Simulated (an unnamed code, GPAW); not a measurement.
# 1T-MgBr2 under alpha-Ga2Se3 ferroelectric layer, AB in an electric field, part 2 of 2

Aim: the dipole that a field along the normal induces in 1T-MgBr2 under alpha-Ga2Se3 ferroelectric layer, AB.

GPAW 26.7.0 and the unnamed code; unnamed-code plane waves; layer without images along its normal, relaxation of atoms and in-plane cell, with D3(BJ) dispersion (the session's first sound run).

So far. Step 8 (In a field): The dipole is now 0.00495 e Å, against -0.082 in the run without a field.

### Step 9. In a field

run.py

```python
import json
import numpy as np
from ase import Atoms
from gpaw import GPAW, PW
from gpaw.external import ConstantElectricField

slab = Atoms(
    ['Br', 'Mg', 'Br', 'Se', 'Ga', 'Se', 'Ga', 'Se'],
    positions=[
        [1.89850, 1.09610, 7.00000],
        [-0.00000, 0.00000, 8.52526],
        [-0.00000, 2.19220, 10.04859],
        [-0.00000, 2.19220, 13.88239],
        [1.89850, 1.09610, 15.03237],
        [1.89850, 1.09610, 17.37422],
        [0.00000, 0.00000, 18.96327],
        [-0.00000, 2.19220, 20.21518]],
    cell=[[3.797, -0.0, -0.0], [-1.8985, 3.2883, -0.0], [-0.0, -0.0, 27.2152]],
    pbc=[True, True, False])

slab.calc = GPAW(mode=PW(400), xc='PBE', kpts={'size': (9, 9, 1), 'gamma': True},
                 occupations={'name': 'fermi-dirac', 'width': 0.05}, nbands='140%',
                 convergence={'density': 1e-05}, maxiter=200,
                 poissonsolver={'dipolelayer': 'xy'},
                 external=ConstantElectricField(0.2, [0, 0, 1]),
                 symmetry={'tolerance': 1e-3}, txt='slab.txt')
result = {}
energy = slab.get_potential_energy()
fermi = slab.calc.get_fermi_level()
v = slab.calc.get_electrostatic_potential().mean((0, 1)) - fermi
n = slab.calc.get_pseudo_density().mean((0, 1))
L = slab.cell[2, 2]
z = np.arange(len(v)) * L / len(v)
low, high = slab.positions[:, 2].min(), slab.positions[:, 2].max()
below, above = np.interp([low - 4.8, high + 4.8], z, v)
slopes = [np.interp(x, z, np.gradient(v, z)) for x in (low - 4.8, high + 4.8)]
eps = np.array([[slab.calc.get_eigenvalues(k, s) for k in range(len(slab.calc.get_ibz_k_points()))]
                for s in range(slab.calc.get_number_of_spins())]) - fermi
top, bottom = eps[eps < 0].max(), eps[eps > 0].min()
dipole = slab.get_dipole_moment()[2]
print(f'energy {energy:.4f} eV, Fermi level {fermi:.4f} eV, dipole {dipole:.5f} e A')
print(f'potential 4.8 A off the faces, from the Fermi level: lower {below:.4f} eV, upper {above:.4f} eV')
print(f'slope of the potential there: lower {slopes[0]:.5f}, upper {slopes[1]:.5f} eV/A')
print(f'nearest levels on the mesh: {top:.4f} and {bottom:.4f} eV')
print('magnetic moment', round(slab.get_magnetic_moment(), 3))
result.update(energy=energy, fermi=fermi, dipole=dipole, below=below, above=above, slopes=slopes, edges=[top, bottom],
              z=z.tolist(), v=v.tolist(), n=n.tolist(), positions=slab.positions.tolist(),
              forces=slab.get_forces(apply_constraint=False).tolist(), moments=slab.get_magnetic_moments().tolist())
json.dump(result, open('result.json', 'w'))
```

Run with:

```
$ OMP_NUM_THREADS=1 OPENBLAS_NUM_THREADS=1 python run.py
```

The dipole is now 0.0923 e Å, against -0.082 in the run without a field.

### Step 10. In a field

run.py, as its differences from that of step 9:

```diff
@@ -24,3 +24,3 @@
                  poissonsolver={'dipolelayer': 'xy'},
-                 external=ConstantElectricField(0.2, [0, 0, 1]),
+                 external=ConstantElectricField(0.3, [0, 0, 1]),
                  symmetry={'tolerance': 1e-3}, txt='slab.txt')
```

The dipole is now 0.180 e Å, against -0.082 in the run without a field.

### Step 11. The series

The members are put on one axis.

This step: induced dipole against applied field (GPAW 26.7.0).

Dipole along the normal against field:

```csv
field (V/Å),dipole along the normal (e·Å)
-0.200,-0.257
-0.100,-0.170
-0.050,-0.126
0.000,-0.0824
0.050,-0.0387
0.100,0.00495
0.200,0.0923
0.300,0.180
```

### Step 12. A changed run

One more run, with changed settings.

This step: GPAW, PAW setups; slab in vacuum (GPAW 26.7.0).

run.py, as its differences from that of step 10:

```diff
@@ -4,3 +4,2 @@
 from gpaw import GPAW, PW
-from gpaw.external import ConstantElectricField
 
@@ -20,7 +19,6 @@
 
-slab.calc = GPAW(mode=PW(400), xc='PBE', kpts={'size': (9, 9, 1), 'gamma': True},
+slab.calc = GPAW(mode=PW(400), xc='PBE', kpts={'size': (1, 1, 1), 'gamma': True},
                  occupations={'name': 'fermi-dirac', 'width': 0.05}, nbands='140%',
-                 convergence={'density': 1e-05}, maxiter=200,
+                 convergence={'density': 1e-05}, maxiter=100,
                  poissonsolver={'dipolelayer': 'xy'},
-                 external=ConstantElectricField(0.3, [0, 0, 1]),
                  symmetry={'tolerance': 1e-3}, txt='slab.txt')
```

The run finished. A setting was moved off its sound value on purpose, so it serves as a test and not as the result.

The fault put into the input: one k-point (kpts = [1, 1]).

The two runs compared:

```csv
quantity,this run,sound run,difference
dipole along the normal (e·Å),-0.025344,-0.082407,0.0571
upper work function (eV),5.1513,5.4689,-0.318
lower work function (eV),4.7853,4.2758,0.509
upper ionisation energy (eV),5.7043,6.0515,-0.347
```

One result that differs is the dipole along the normal, -0.0253 e·Å against -0.0824 e·Å.

### Step 13. Results

| Item | Value |
| --- | --- |
| work function, upper and lower face (Fermi level placed in the gap by the smearing) | 5.469 and 4.276 eV |
| ionisation energy from the upper face (highest filled level on the mesh) | 6.05 eV |
| electron affinity from the upper face (lowest empty Kohn-Sham level on the mesh) | 4.99 eV |
| dipole along the normal | -0.0824 e Å |
| induced dipole per field | 0.873 e Å per V/Å |
| out-of-plane polarisability per area, α/(ε0 A) | 12.7 Å |

What this shows: The field induces 0.873 e Å per V/Å, a polarisable thickness α/(ε0 A) of 12.7 Å beside 13.2 Å between the outermost nuclei. A perfect conductor would give the distance between its two image planes; a dielectric of thickness t gives t(1 - 1/ε). The two faces differ by 1.2 eV, the step that the slab's dipole makes (e p/(ε0 A) gives 1.2 eV), so the dipole layer is needed. The levels nearest the Fermi level on the mesh lie 1.06 eV apart, so the slab is gapped there: the smearing puts the Fermi level inside the gap, and from either face the ionisation energy is the work function plus 0.58 eV. Both are Kohn-Sham levels on the mesh, and semilocal gaps are too small, so the affinity tends to come out too large and the ionisation energy too small. The induced dipole is linear in the field over this range. The layers' spacing was relaxed with a D3(BJ) dispersion term, which the later single points do not need. The two layers were forced onto one 1×1 cell, so each is strained from its own lattice constant, in some pairs by much; the numbers describe this forced stack. The layer's cell and atoms come from the relaxation; spin-orbit coupling and temperature are left out.

[Logs are printed without paths, hosts, clocks, repeated set-up lines and the standing remarks that a program may print on its own settings, such as how far it seeks lower states.]

[Hosts, paths, dates, database ids (printed as entryN), source tags and the programs' standing remarks are cut or masked in the printed files.]
